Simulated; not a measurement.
### Convergence of a linear-scaling basis for AlP(100) slab, H on both faces (90 atoms)

The cell holds 90 atoms: 27 Al, 27 P and 36 H. Cell: a = 11.589 Å, b = 11.589 Å, c = 18.561 Å, α = 90.0°, β = 90.0°, γ = 90.0°. It derives from AlP (zinc-blende). zinc-blende AlP (a = 5.463 A), (100) slab of 6 atomic planes, 3 x 3 surface cells, H on the broken bonds of both faces, 10 A of vacuum; displaced by a Gaussian of 0.02 A. Regions: slab, 54 atoms (27 Al and 27 P); hydrogen, 36 atoms (36 H). Vacuum lies along c.

| Quantity | Value |
| --- | --- |
| method | Kohn-Sham DFT, PBE, PAW (set soft_2), plane waves (and 3 further levels or steps) |
| program | unnamed code |
| settings of one run | cutoff 420 eV, 1×1×1 k-mesh, Fermi-Dirac occupations, smearing width 0.05 eV, threads 4, repeats 1×1×1, PAW set soft 2 |
| cost | 13 runs, 34 min in all on 4 threads of Arm Neoverse V2, shared host (the runs of this entry) |
| notes | One k-point samples the zone, so gaps and level spacings can miss the band edges. The program’s warnings: xc potential rough in thin density. 7 levels are partly filled by over 2 % (at Γ alone), and the list of levels jumps by 1.3 eV between -1.78 and -0.46 eV: the Fermi level sits among few, sparse states, as at a band edge, among defect levels or in a metal whose levels bunch into shells on a coarse mesh. The geometry was built by rule, was displaced at random and isn’t relaxed at this level: its force components are 0.43 eV/Å r.m.s. Beside vacuum, support functions can miss their usual error bounds without a warning. Sampling is at Γ alone, for a cell whose shortest periodic width is 12 Å, which is coarse for a cell with partly filled levels. |
| free energy per atom | -394.3484 eV/atom |
| r.m.s. force component | 0.4299 eV/Å |
| wall time of the 12 DFT runs | 34 min |

Against plane waves at 750 eV, the forces differ by 0.16 meV/Å (0.037 %) with support functions medium. At 90 atoms the fastest of the runs at a preset level, support functions low, takes 2.0 times the time of plane waves, in 22 SCF cycles against 19.

[Hosts, paths, dates, database ids (printed as entryN), source tags and the programs' standing remarks are cut or masked in the printed files.]
